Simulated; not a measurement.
# What BeCl2 (model cell, started as fluorite) distorts into, part 2 of 3

Aim: this structure of BeCl2 (model cell, started as fluorite) is to be tested for unstable modes, and one is followed downhill.

DFT PBEsol, scalar-relativistic, plane waves, PAW; PAW set soft_1.

So far, highest frequency on the path or at a solved wavevector (cm⁻¹): step 2 (response at finite wavevector) 383. Also lowest frequency on the path (cm⁻¹): step 2 -334.

The structure was built from a prototype and need not be the compound's stable phase.

**5. Energy along the mode, all amplitudes (two of the runs are shown above)**

An imaginary frequency means negative curvature, so the energy should fall and then rise again as anharmonic terms take over.

Numbers from this step:

```
depth at the lowest point sampled  : 166.2 meV/atom
largest atomic shift at that point : 0.6 Å
```

The energy from the parent by largest atomic shift:

```csv
largest atomic shift (Å),energy from the parent (meV/atom)
0.000,0
0.040,-1.03
0.080,-4.09
0.140,-12.4
0.220,-29.8
0.320,-60.2
0.450,-109
0.600,-166
```

Displacement at unit largest shift by atom:

```csv
atom,x (Å),y (Å),z (Å),size
Be1,0.00,-0.86,-0.50,1.00
Be2,0.00,0.86,0.50,1.00
Cl3,0.00,0.04,0.06,0.07
Cl4,0.00,-0.04,-0.06,0.07
Cl5,0.00,0.04,0.06,0.07
Cl6,0.00,-0.04,-0.06,0.07
```

The lowest of the steps tried is the last one, at 0.6 Å, 166 meV/atom below the parent; the bottom of the well need not coincide with a step.

**6. Relaxation from the frozen mode**

Starting from the lowest point found, all atoms and the cell are let go, so that strain and other modes of the same symmetry can join in.

input.yaml reads:

```yaml
crystal:
  lattice:
    - [0.0, -2.960324773, -2.960324773]
    - [0.0, 2.960324773, -2.960324773]
    - [5.920649546, 0.0, 0.0]
  atoms:
    - { symbol: Be, position: [0.638518823, 0.463227442, 0.5] }
    - { symbol: Be, position: [-0.138518823, 0.036772558, 0.0] }
    - { symbol: Cl, position: [-0.0102985809, 0.4972660383, 0.75] }
    - { symbol: Cl, position: [0.5102985809, 0.0027339617, 0.25] }
    - { symbol: Cl, position: [-0.0102985809, 0.4972660383, 0.25] }
    - { symbol: Cl, position: [0.5102985809, 0.0027339617, 0.75] }
kpoints:
  mp_grid: { grid: [6, 6, 4] }
hamiltonian:
  xc: pbesol
  pseudopotentials: { kind: paw, paw: { folder: soft_1 }, xc_functional: pbe }
scf:
  occupations: { method: fixed }
output:
  forces: true
  stress: true
  eigenvalues: true
relax:
  adjacent_minimum: "off"
  f_tol: 0.002
  max_steps: 120
  cell: { stress_tol: 0.03 }
```

Run with:

```console
dft run input.yaml --threads 4 --pin off --max-ram 10240MiB --backend cpu --events-out ev --progress --plain --runs-dir out
```

Numbers of over 12 decimals in the logs are rounded to 6 here.

The log of the run:

```text
[...]
Crystal: 6 atoms, lattice volume = 103.771 Å³
Basis set: ecut = 420 eV, 1963 PW (Γ), exchange–correlation on 60×60×80 points (8 copies of the dense FFT grid, shifted against one another)
Bands: 22, of which v1, the nominal top of the filled ones, is band 16 counted from 1 (15 counted from 0)
Symmetry: 4 space group operations
[...]
k-points: 60 of 144
[...]
SCF iter   1: F=—  HF=-4427.775974 eV  |F-HF|=—  |Δ(HF+E_count)|=         —  Δρ=3.24e-2  dr2=1.55e0  ethr=3.10e-3  ⟨swp⟩=5.8  Hψ=7002  notcnv=0  defer=233
[...]
SCF iter   8: F=-4427.306796 eV  HF=-4427.306796 eV  |F-HF|=5.94e-10  |Δ(HF+E_count)|=   4.37e-8  Δρ=1.42e-6  dr2=2.62e-9  ethr=3.13e-10  ⟨swp⟩=12.4  Hψ=8122  notcnv=0
SCF 1 converged in 8 iterations: F = -4427.306796 eV  dr2 = 2.62e-9
[...]
relax step   1: F+E_penalty+E_count = -4427.30679568 eV  Δ(F+E_penalty+E_count) = +0.000e0 eV  max|allowed force component| = 1.037e0 eV/Å  Δτ_max = 0.0000 Å  P = +4.723 GPa  Ω = 103.771 Å³  (8 SCF iters, dr2 threshold 1.00e-7 eV, accepted)
Crystal: 6 atoms, lattice volume = 112.278 Å³
Basis set: ecut = 420 eV, 2191 PW (Γ), exchange–correlation on 60×60×80 points (8 copies of the dense FFT grid, shifted against one another)
[...]
iter 1 solved again at ethr=1.11e-4 eV; its pass at ethr=3.10e-3 eV (dr2=3.54e-2 eV) is discarded
[...]
SCF iter   6: F=-4427.901908 eV  HF=-4427.901908 eV  |F-HF|=1.23e-7  |Δ(HF+E_count)|=   7.60e-6  Δρ=1.61e-5  dr2=3.81e-7  ethr=1.87e-9  ⟨swp⟩=12.7  Hψ=9270  notcnv=0
SCF 2 converged in 6 iterations: F = -4427.901908 eV  dr2 = 3.81e-7
[...]
relax step   2: F+E_penalty+E_count = -4427.90190803 eV  Δ(F+E_penalty+E_count) = -5.951e-1 eV  max|allowed force component| = 1.332e0 eV/Å  Δτ_max = 0.1539 Å  P = +1.058 GPa  Ω = 112.278 Å³  energy of the carried Pulay correction = -4.068e-4 eV  (6 SCF iters, dr2 threshold 6.00e-7 eV, accepted)
Crystal: 6 atoms, lattice volume = 117.754 Å³
Basis set: ecut = 420 eV, 2313 PW (Γ), exchange–correlation on 60×60×80 points (8 copies of the dense FFT grid, shifted against one another)
[...]
SCF iter   6: F=-4428.547257 eV  HF=-4428.547257 eV  |F-HF|=6.48e-8  |Δ(HF+E_count)|=   5.44e-7  Δρ=9.35e-6  dr2=1.37e-7  ethr=1.87e-9  ⟨swp⟩=13.0  Hψ=9223  notcnv=0
SCF 3 converged in 6 iterations: F = -4428.547257 eV  dr2 = 1.37e-7
[...]
relax step   3: F+E_penalty+E_count = -4428.54725696 eV  Δ(F+E_penalty+E_count) = -6.453e-1 eV  max|allowed force component| = 1.338e0 eV/Å  Δτ_max = 0.1949 Å  P = +0.478 GPa  Ω = 117.754 Å³  energy of the carried Pulay correction = -6.522e-4 eV  (6 SCF iters, dr2 threshold 6.00e-7 eV, accepted)
[... from here on, the SCF cycles and remarks between the steps are left out ...]
relax step   4: F+E_penalty+E_count = -4429.13998434 eV  Δ(F+E_penalty+E_count) = -5.927e-1 eV  max|allowed force component| = 1.080e0 eV/Å  Δτ_max = 0.1956 Å  P = +0.374 GPa  Ω = 122.413 Å³  energy of the carried Pulay correction = -8.518e-4 eV  (6 SCF iters, dr2 threshold 6.00e-7 eV, accepted)
relax step   5: F+E_penalty+E_count = -4429.69150752 eV  Δ(F+E_penalty+E_count) = -5.515e-1 eV  max|allowed force component| = 7.171e-1 eV/Å  Δτ_max = 0.2000 Å  P = +0.964 GPa  Ω = 126.016 Å³  energy of the carried Pulay correction = -1.001e-3 eV  (6 SCF iters, dr2 threshold 6.00e-7 eV, accepted)
relax step   6: F+E_penalty+E_count = -4430.12240412 eV  Δ(F+E_penalty+E_count) = -4.309e-1 eV  max|allowed force component| = 3.950e-1 eV/Å  Δτ_max = 0.1821 Å  P = +0.511 GPa  Ω = 134.366 Å³  energy of the carried Pulay correction = -1.328e-3 eV  (6 SCF iters, dr2 threshold 6.00e-7 eV, accepted)
relax step   7: F+E_penalty+E_count = -4430.30832368 eV  Δ(F+E_penalty+E_count) = -1.859e-1 eV  max|allowed force component| = 1.342e-1 eV/Å  Δτ_max = 0.1949 Å  P = +1.120 GPa  Ω = 141.592 Å³  energy of the carried Pulay correction = -1.595e-3 eV  (6 SCF iters, dr2 threshold 6.00e-7 eV, accepted)
relax step   8: F+E_penalty+E_count = -4430.35648308 eV  Δ(F+E_penalty+E_count) = -4.816e-2 eV  max|allowed force component| = 3.912e-2 eV/Å  Δτ_max = 0.0263 Å  P = +0.263 GPa  Ω = 151.722 Å³  energy of the carried Pulay correction = -1.943e-3 eV  (6 SCF iters, dr2 threshold 6.00e-7 eV, accepted)
relax step   9: F+E_penalty+E_count = -4430.36680606 eV  Δ(F+E_penalty+E_count) = -1.032e-2 eV  max|allowed force component| = 2.096e-3 eV/Å  Δτ_max = 0.0135 Å  P = +0.009 GPa  Ω = 159.558 Å³  energy of the carried Pulay correction = -2.194e-3 eV  (5 SCF iters, dr2 threshold 6.00e-7 eV, accepted)
relax step  10: F+E_penalty+E_count = -4430.36685818 eV  Δ(F+E_penalty+E_count) = -5.211e-5 eV  max|allowed force component| = 3.705e-3 eV/Å  Δτ_max = 0.0031 Å  P = -0.002 GPa  Ω = 159.407 Å³  energy of the carried Pulay correction = -2.190e-3 eV  (5 SCF iters, dr2 threshold 9.75e-9 eV, accepted)
relax step  11: F+E_penalty+E_count = -4430.36706082 eV  Δ(F+E_penalty+E_count) = -2.026e-4 eV  max|allowed force component| = 1.648e-3 eV/Å  Δτ_max = 0.0011 Å  P = +0.001 GPa  Ω = 159.297 Å³  energy of the carried Pulay correction = -2.186e-3 eV  (6 SCF iters, dr2 threshold 5.78e-9 eV, accepted)
relax step  12: F+E_penalty+E_count = -4430.36736557 eV  Δ(F+E_penalty+E_count) = -3.047e-4 eV  max|allowed force component| = 1.081e-2 eV/Å  Δτ_max = 0.0052 Å  P = -0.001 GPa  Ω = 159.010 Å³  energy of the carried Pulay correction = -2.177e-3 eV  (8 SCF iters, accepted)
relax step  13: F+E_penalty+E_count = -4430.36740788 eV  Δ(F+E_penalty+E_count) = -4.232e-5 eV  max|allowed force component| = 6.824e-3 eV/Å  Δτ_max = 0.0057 Å  P = -0.021 GPa  Ω = 159.529 Å³  energy of the carried Pulay correction = -2.194e-3 eV  (6 SCF iters, dr2 threshold 7.30e-9 eV, accepted)
relax step  14: F+E_penalty+E_count = -4430.36745664 eV  Δ(F+E_penalty+E_count) = -4.875e-5 eV  max|allowed force component| = 3.896e-3 eV/Å  Δτ_max = 0.0023 Å  P = -0.004 GPa  Ω = 159.649 Å³  energy of the carried Pulay correction = -2.197e-3 eV  (5 SCF iters, dr2 threshold 2.50e-8 eV, accepted)
relax step  15: F+E_penalty+E_count = -4430.36746083 eV  Δ(F+E_penalty+E_count) = -4.191e-6 eV  max|allowed force component| = 1.843e-3 eV/Å  Δτ_max = 0.0016 Å  P = +0.007 GPa  Ω = 159.646 Å³  energy of the carried Pulay correction = -2.197e-3 eV  (6 SCF iters, dr2 threshold 9.49e-10 eV, accepted)
[...]
relax step  30: F+E_penalty+E_count = -4430.40071519 eV  Δ(F+E_penalty+E_count) = -2.463e-3 eV  max|allowed force component| = 1.838e-3 eV/Å  Δτ_max = 0.0190 Å  P = -0.021 GPa  Ω = 163.464 Å³  energy of the carried Pulay correction = -1.138e-4 eV  (9 SCF iters, accepted)
relax step  31: F+E_penalty+E_count = -4430.40104389 eV  Δ(F+E_penalty+E_count) = -3.287e-4 eV  max|allowed force component| = 3.792e-3 eV/Å  Δτ_max = 0.0011 Å  P = -0.006 GPa  Ω = 162.055 Å³  energy of the carried Pulay correction = -6.731e-5 eV  (6 SCF iters, dr2 threshold 5.19e-9 eV, accepted)
relax step  32: F+E_penalty+E_count = -4430.40096666 eV  Δ(F+E_penalty+E_count) = +7.723e-5 eV  max|allowed force component| = 2.122e-2 eV/Å  Δτ_max = 0.0072 Å  P = -0.048 GPa  Ω = 158.348 Å³  energy of the carried Pulay correction = +4.503e-5 eV  (7 SCF iters, dr2 threshold 8.99e-10 eV, rejected (line search))
relax step  33: F+E_penalty+E_count = -4430.40141896 eV  Δ(F+E_penalty+E_count) = -3.751e-4 eV  max|allowed force component| = 8.306e-3 eV/Å  Δτ_max = 0.0140 Å  P = +0.025 GPa  Ω = 159.492 Å³  energy of the carried Pulay correction = +1.103e-5 eV  (8 SCF iters, accepted)
relax step  34: F+E_penalty+E_count = -4430.40150272 eV  Δ(F+E_penalty+E_count) = -8.375e-5 eV  max|allowed force component| = 4.646e-3 eV/Å  Δτ_max = 0.0057 Å  P = +0.003 GPa  Ω = 158.903 Å³  energy of the carried Pulay correction = +2.829e-5 eV  (6 SCF iters, dr2 threshold 9.10e-9 eV, accepted)
relax step  35: F+E_penalty+E_count = -4430.40149800 eV  Δ(F+E_penalty+E_count) = +4.715e-6 eV  max|allowed force component| = 4.742e-3 eV/Å  Δτ_max = 0.0029 Å  P = -0.000 GPa  Ω = 159.130 Å³  energy of the carried Pulay correction = +2.180e-5 eV  (7 SCF iters, dr2 threshold 1.35e-9 eV, accepted)
relax step  36: F+E_penalty+E_count = -4430.40151250 eV  Δ(F+E_penalty+E_count) = -1.450e-5 eV  max|allowed force component| = 1.289e-3 eV/Å  Δτ_max = 0.0004 Å  P = +0.006 GPa  Ω = 159.208 Å³  energy of the carried Pulay correction = +1.959e-5 eV  (5 SCF iters, dr2 threshold 3.79e-9 eV, accepted)
relax step  37: F+E_penalty+E_count = -4430.40365627 eV  Δ(F+E_penalty+E_count) = -2.144e-3 eV  max|allowed force component| = 1.284e-3 eV/Å  Δτ_max = 0.0000 Å  P = +0.017 GPa  Ω = 159.208 Å³  stress off target by 4.60e-2 GPa  SCF on the basis re-selected at this cell (its energy is not comparable with the rows above)  (6 SCF iters)
relax step  38: F+E_penalty+E_count = -4430.40391376 eV  Δ(F+E_penalty+E_count) = -2.575e-4 eV  max|allowed force component| = 8.297e-3 eV/Å  Δτ_max = 0.0069 Å  P = +0.024 GPa  Ω = 159.720 Å³  energy of the carried Pulay correction = -1.373e-5 eV  (6 SCF iters, dr2 threshold 5.29e-9 eV, accepted)
relax step  39: F+E_penalty+E_count = -4430.40398840 eV  Δ(F+E_penalty+E_count) = -7.464e-5 eV  max|allowed force component| = 6.494e-3 eV/Å  Δτ_max = 0.0061 Å  P = -0.004 GPa  Ω = 160.375 Å³  energy of the carried Pulay correction = -3.244e-5 eV  (5 SCF iters, dr2 threshold 4.92e-9 eV, accepted)
relax step  40: F+E_penalty+E_count = -4430.40401249 eV  Δ(F+E_penalty+E_count) = -2.409e-5 eV  max|allowed force component| = 3.432e-3 eV/Å  Δτ_max = 0.0037 Å  P = +0.005 GPa  Ω = 161.048 Å³  energy of the carried Pulay correction = -5.189e-5 eV  (6 SCF iters, dr2 threshold 2.64e-9 eV, accepted)
relax step  41: F+E_penalty+E_count = -4430.40401545 eV  Δ(F+E_penalty+E_count) = -2.962e-6 eV  max|allowed force component| = 2.342e-3 eV/Å  Δτ_max = 0.0020 Å  P = +0.002 GPa  Ω = 161.489 Å³  energy of the carried Pulay correction = -6.482e-5 eV  (5 SCF iters, dr2 threshold 7.36e-10 eV, accepted)
relax step  42: F+E_penalty+E_count = -4430.40401895 eV  Δ(F+E_penalty+E_count) = -3.494e-6 eV  max|allowed force component| = 1.786e-3 eV/Å  Δτ_max = 0.0017 Å  P = -0.005 GPa  Ω = 161.650 Å³  energy of the carried Pulay correction = -6.959e-5 eV  (6 SCF iters, dr2 threshold 3.43e-10 eV, accepted)
relax step  43: F+E_penalty+E_count = -4430.40402703 eV  Δ(F+E_penalty+E_count) = -8.082e-6 eV  max|allowed force component| = 2.157e-3 eV/Å  Δτ_max = 0.0023 Å  P = +0.002 GPa  Ω = 161.667 Å³  energy of the carried Pulay correction = -7.006e-5 eV  (6 SCF iters, accepted)
relax step  44: F+E_penalty+E_count = -4430.40403969 eV  Δ(F+E_penalty+E_count) = -1.266e-5 eV  max|allowed force component| = 1.438e-3 eV/Å  Δτ_max = 0.0050 Å  P = +0.001 GPa  Ω = 161.614 Å³  energy of the carried Pulay correction = -6.837e-5 eV  (6 SCF iters, dr2 threshold 2.91e-10 eV, accepted)
relax step  45: F+E_penalty+E_count = -4430.40404758 eV  Δ(F+E_penalty+E_count) = -7.891e-6 eV  max|allowed force component| = 2.603e-3 eV/Å  Δτ_max = 0.0025 Å  P = +0.002 GPa  Ω = 161.577 Å³  energy of the carried Pulay correction = -6.711e-5 eV  (7 SCF iters, accepted)
relax step  46: F+E_penalty+E_count = -4430.40405492 eV  Δ(F+E_penalty+E_count) = -7.335e-6 eV  max|allowed force component| = 1.496e-3 eV/Å  Δτ_max = 0.0005 Å  P = +0.002 GPa  Ω = 161.543 Å³  energy of the carried Pulay correction = -6.593e-5 eV  (5 SCF iters, dr2 threshold 4.23e-10 eV, accepted)
[...]
SCF iter   5: F=-4430.404134 eV  HF=-4430.404134 eV  |F-HF|=2.82e-11  |Δ(HF+E_count)|=  2.96e-10  Δρ=8.57e-8  dr2=1.32e-11  ethr=1.00e-12  ⟨swp⟩=16.3  Hψ=12157  notcnv=0
SCF 47 converged in 5 iterations: F = -4430.404134 eV  dr2 = 1.32e-11
relax step  47: F+E_penalty+E_count = -4430.40413354 eV  Δ(F+E_penalty+E_count) = -7.862e-5 eV  max|allowed force component| = 1.492e-3 eV/Å  Δτ_max = 0.0000 Å  P = +0.003 GPa  Ω = 161.543 Å³  stress off target by 1.24e-2 GPa  SCF on the basis re-selected at this cell (its energy is not comparable with the rows above)  (5 SCF iters)
[...]
SCF converged after 5 iterations
Free energy (F): -4430.404134 eV
[...]
Internal energy: -4430.404134 eV  (E = F + TS)
E sigma→0 (E₀):  -4430.404134 eV
Fermi energy:    -0.197791 eV
[...]
--- Forces (eV/Å), atoms counted from 1 ---
  atom   1  Be     0.00000000    -0.00022914     0.00121642
  atom   2  Be     0.00000000     0.00022914    -0.00121642
  atom   3  Cl    -0.00016909     0.00046613    -0.00149237
  atom   4  Cl    -0.00016909    -0.00046613     0.00149237
  atom   5  Cl     0.00016909     0.00046613    -0.00149237
  atom   6  Cl     0.00016909    -0.00046613     0.00149237
  max |Σ_I F_I| component: 2.17e-19 eV/Å
--- Stress (GPa, compression-positive) ---
       -0.000559       0.000000       0.000000
        0.000000      -0.000780      -0.005546
        0.000000      -0.005543       0.010097
  P = ⅓ Tr σ = 0.0029 GPa (0.029 kbar)
--- Band table (eV; the first three rows and the last of 60) ---
  k-point 0: bands = [... 12 lower, -1.2366, -1.1633, -0.4937, -0.1978, 4.5386, 5.0193, 5.3357, 5.4157, ... 2 higher]
  k-point 1: bands = [... 12 lower, -1.4334, -1.3054, -0.8928, -0.6378, 5.0040, 5.1427, 5.4295, 5.7547, ... 2 higher]
  k-point 2: bands = [... 12 lower, -1.6164, -1.6164, -0.9377, -0.9377, 5.3806, 5.3806, 5.9068, 5.9068, ... 2 higher]
  k-point 59: bands = [... 12 lower, -1.2802, -1.2802, -1.0097, -1.0097, 5.2151, 5.2151, 6.4185, 6.4185, ... 2 higher]
--- Relaxed structure (44 steps of the walk, 42 accepted, 3 SCFs on fresh bases) ---
  F+E_penalty+E_count = -4430.40413354 eV   max|allowed force component| = 1.492e-3 eV/Å   (the final SCF, on the basis selected at the relaxed cell)
  cell:  # Å, volume = 161.5428 Å³
    - [0.0, -3.260431, -2.807053]
    - [0.0, 4.640244, -4.186866]
    - [6.055646, 0.0, 0.0]
  atoms:
    - { symbol: Be, position: [0.750065, 0.250064, 0.5] }
    - { symbol: Be, position: [-0.250065, 0.249936, 0] }
    - { symbol: Cl, position: [-0.049001, 0.454538, 0.750013] }
    - { symbol: Cl, position: [0.549001, 0.045462, 0.250013] }
    - { symbol: Cl, position: [-0.049001, 0.454538, 0.249987] }
    - { symbol: Cl, position: [0.549001, 0.045462, 0.749987] }
```

Run time: 2.1 min. Hardware: 4 threads of Intel Xeon Platinum 8488C (Sapphire Rapids), shared host; peak memory 0.68 GiB; 7.8 min of CPU time.

Step by step (22 of 47):

```csv
step,energy less that of the first step (eV),largest force component (eV/Å),pressure (GPa),volume (Å³)
1,0.0000,1.0374,4.72,103.77
3,-1.2405,1.3379,0.48,117.75
5,-2.3847,0.7171,0.96,126.02
8,-3.0497,0.0391,0.26,151.72
10,-3.0601,0.0037,0.00,159.41
12,-3.0606,0.0108,0.00,159.01
14,-3.0607,0.0039,0.00,159.65
16*,-3.0808,0.0040,0.13,159.65
19,-3.0881,0.0010,0.01,170.51
21,-3.0883,0.0034,0.00,173.22
23,-3.0883,0.0043,-0.02,173.56
25,-3.0886,0.0174,-0.04,173.11
27,-3.0900,0.0596,-0.14,169.62
29,-3.0858,0.1704,0.57,160.91
32,-3.0942,0.0212,-0.05,158.35
34,-3.0947,0.0046,0.00,158.90
36,-3.0947,0.0013,0.01,159.21
38,-3.0971,0.0083,0.02,159.72
40,-3.0972,0.0034,0.01,161.05
43,-3.0972,0.0022,0.00,161.67
45,-3.0973,0.0026,0.00,161.58
47*,-3.0973,0.0015,0.00,161.54
```

Relaxation steps marked * repeat the geometry before them on a plane-wave basis chosen anew for their cell, so energy and pressure can jump there. Other such steps can lie between the rows shown. Relaxation steps 29, 32 were tried and not accepted.

Forces are held to the 4 operations that the run works with; a distortion that breaks them can't arise in this run.

```csv
cell as run,before,after,change
a (Å),4.187,4.302,+2.8 %
b (Å),4.187,6.250,+49.3 %
c (Å),5.921,6.056,+2.3 %
γ (°),90.00,97.21,+8.0 %
volume (Å³/atom),17.30,26.92,+55.7 %
```

The atoms that moved most (Å, as changes of fractional coordinates times the final cell):

```csv
atom,dx,dy,dz,length
Be1,0.000,-1.353,0.579,1.472
Be2,0.000,1.353,-0.579,1.472
Cl6,0.000,0.072,-0.288,0.296
Cl4,0.000,0.072,-0.288,0.296
Cl5,0.000,-0.072,0.288,0.296
Cl3,0.000,-0.072,0.288,0.296
```

The relaxed structure:

```xyz
6
Lattice="0.0000 -3.2604 -2.8071 0.0000 4.6402 -4.1869 6.0556 0.0000 0.0000" Properties=species:S:1:pos:R:3 pbc="T T T"
Be    3.0278   -1.2852   -3.1525
Be    0.0000    1.9751   -0.3445
Cl    4.5418    2.2689   -1.7655
Cl    1.5140   -1.5790   -1.7314
Cl    1.5138    2.2689   -1.7655
Cl    4.5417   -1.5790   -1.7314
```

This step gave:

```yaml
pressure: 0.002919 GPa
gap_on_the_k_mesh: 3.953 eV
volume_per_atom: 26.92 Å³
```

The distorted start has space group P2_1/m; the relaxation ends in P2/m.

**7. The new phase in its own primitive cell**

The relaxed structure is symmetrised, reduced to its primitive cell and relaxed tightly, as its phonons need.

System of this step: BeCl2 (model cell, started as fluorite). The structure is monoclinic, space group P2/m (No. 10). The conventional cell has a = 4.302 Å, b = 3.028 Å, c = 6.250 Å, α = 90.00°, β = 97.21°, γ = 90.00°. Be has 4 Cl at 2.10 Å nearest. Cl has 2 Be at 2.10 Å nearest. Farther neighbours and most contacts between anions are not listed.

input.yaml, the sections that differ from step 6:

```yaml
crystal:
  lattice:
    - [4.3023199494, 0.0, 0.0]
    - [0.0, 3.0278228095, 0.0]
    - [-0.784795589, 0.0, 6.2004683675]
  atoms:
    - { symbol: Be, position: [0.5, 0.0, 0.0] }
    - { symbol: Cl, position: [0.7009990585, 0.5, 0.2045375044] }
    - { symbol: Cl, position: [0.2990009415, 0.5, 0.7954624956] }
kpoints:
  mp_grid: { grid: [6, 8, 4] }
relax:
  adjacent_minimum: "off"
  f_tol: 0.001
  max_steps: 60
  cell: { stress_tol: 0.01 }
# hamiltonian, scf, output: as in step 6
```

The log of the run:

```text
[...]
Crystal: 3 atoms, lattice volume = 80.771 Å³
Basis set: ecut = 420 eV, 1585 PW (Γ), exchange–correlation on 60×48×90 points (8 copies of the dense FFT grid, shifted against one another)
Bands: 12, of which v1, the nominal top of the filled ones, is band 8 counted from 1 (7 counted from 0)
Symmetry: 4 space group operations
[...]
k-points: 70 of 192
[...]
--- Relaxed structure (2 steps of the walk, 2 accepted, 1 SCFs on fresh bases) ---
[...]
cell:  # Å, volume = 80.7677 Å³
    - [4.301944, 0, 0.000117637]
    - [0, 3.027615, 0]
    - [-0.784557, 0, 6.201132]
  atoms:
    - { symbol: Be, position: [0.500000, 0, 0] }
    - { symbol: Cl, position: [0.701011, 0.500000, 0.204542] }
    - { symbol: Cl, position: [0.298989, 0.500000, 0.795458] }
[key lines of the parts left out:]
SCF converged after 10 iterations
Free energy (F): -2215.202067 eV
Fermi energy:    -0.196664 eV
P = ⅓ Tr σ = 0.0013 GPa (0.013 kbar)
```

Wall time 3.9 s (4 threads); peak memory 0.53 GiB; 13 s of CPU time.

Little changed from the start: no atom moved by 0.005 Å and no cell edge by 0.1 %.

This step gave:

```
pressure           : 0.001320 GPa
gap on the k-mesh  : 3.952 eV
direct gap on mesh : 4.311 eV
```

The largest force component left is 0.57 meV/Å and the pressure is 0.001 GPa, within the tolerances set. The cell now holds 26.92 Å³/atom.

(Part 2 of 3 ends here.)

[Logs are printed without paths, hosts, clocks, repeated set-up lines and the standing remarks that a program may print on its own settings, such as how far it seeks lower states.]

[Hosts, paths, dates, database ids (printed as entryN), source tags and the programs' standing remarks are cut or masked in the printed files.]
